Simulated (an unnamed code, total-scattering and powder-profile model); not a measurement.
**Cell from a noisy scan: CdHF**

Simulated profile: kinematic lines, pseudo-Voigt shape with a Gaussian part from the instrument and a Lorentzian part 0.9λ/(D cos θ) + 4ε tan θ from the sample; no absorption or asymmetry.

Set-up: Cu Kα1+Kα2 X-rays, λ = 1.5406 Å (Kα1); 10° to 110° in steps of 0.013°; instrument width H² = U tan²θ + V tan θ + W with U = 0.0213, V = -0.00265, W = 0.00773 deg²; strongest peak 10000 counts, Poisson noise, background 2 % of it at low angle. The phase is pure CdHF. A made-up structure: cell and coordinates come from a r2SCAN relaxation of a made-up starting structure. Peaks picked from the smoothed scan:

```csv
2θ (°),height,FWHM (°)
16.457,2.1,0.166
30.342,100.0,0.181
33.223,19.8,0.185
36.117,52.6,0.199
39.957,0.6,0.173
42.239,16.7,0.213
49.869,20.4,0.246
50.776,1.7,0.208
51.997,15.0,0.248
57.560,12.4,0.279
61.385,18.1,0.287
63.082,8.1,0.296
63.872,2.8,0.291
69.112,4.5,0.325
75.537,3.6,0.440
76.602,3.2,0.316
81.241,6.9,0.405
84.591,2.8,0.374
86.078,2.7,0.244
87.715,3.8,0.322
91.596,1.3,0.275
97.131,4.0,0.301
97.648,3.2,0.201
102.307,2.2,0.294
103.395,1.7,0.226
106.799,2.9,0.362
109.162,1.3,0.279
```

Picked widths are read at half the prominence, so those of peaks with close neighbours or at the end of the range are artefacts. Each line has a Kα2 partner, which isn't picked apart here.

**Task.** Index the well-separated peaks and refine the cell.

On tetragonal axes (1/d² = (h² + k²)/a² + l²/c²) the peaks free of neighbours at other d are 30.342° = 101, 33.223° = 002, 36.117° = 110, 42.239° = 102, 49.869° = 112, 51.997° = 200, 57.560° = 103, 61.385° = 211, 63.082° = 202, 63.872° = 113, 76.602° = 220, 84.591° = 301, 86.078° = 222, 87.715° = 310, 102.307° = 115, 103.395° = 303, 106.799° = 321, 109.162° = 313. Least squares on the picked positions gives a = 3.5153 Å, c = 5.3902 Å, r.m.s. 0.0134° in 2θ. The other picked peaks are weak, overlap or lie at the end of the range, and are left out of the fit. Where Kα1 and Kα2 aren't resolved the maximum lies above the Kα1 position, which biases the cell low.

The simulation used a = 3.5155 Å, c = 5.3903 Å in P4/nmm, with crystallites of 100 nm; 35 lines above 0.2 % of the strongest lie in the range and 27 maxima were picked. The fitted edges miss the true ones by up to 0.0003 Å.

In the true structure no condition holds for general hkl: the lattice is primitive. Further conditions: hk0: h+k=2n (conditions on zones mark glide planes, those on rows screw axes). Absences alone leave P4/n and P4/nmm; intensities must choose among them.

The run (unnamed code, cell relaxation, r2SCAN, CdHF, 6 atoms, k-mesh 7×7×5, cutoff 500 eV) took 22 s on 4 threads of Intel Xeon Platinum 8581C at 2.10GHz (Emerald Rapids), shared host.

[Logs are printed without paths, hosts, clocks, repeated set-up lines and the standing remarks that a program may print on its own settings, such as how far it seeks lower states.]

[A formula made up here can match a known compound.]
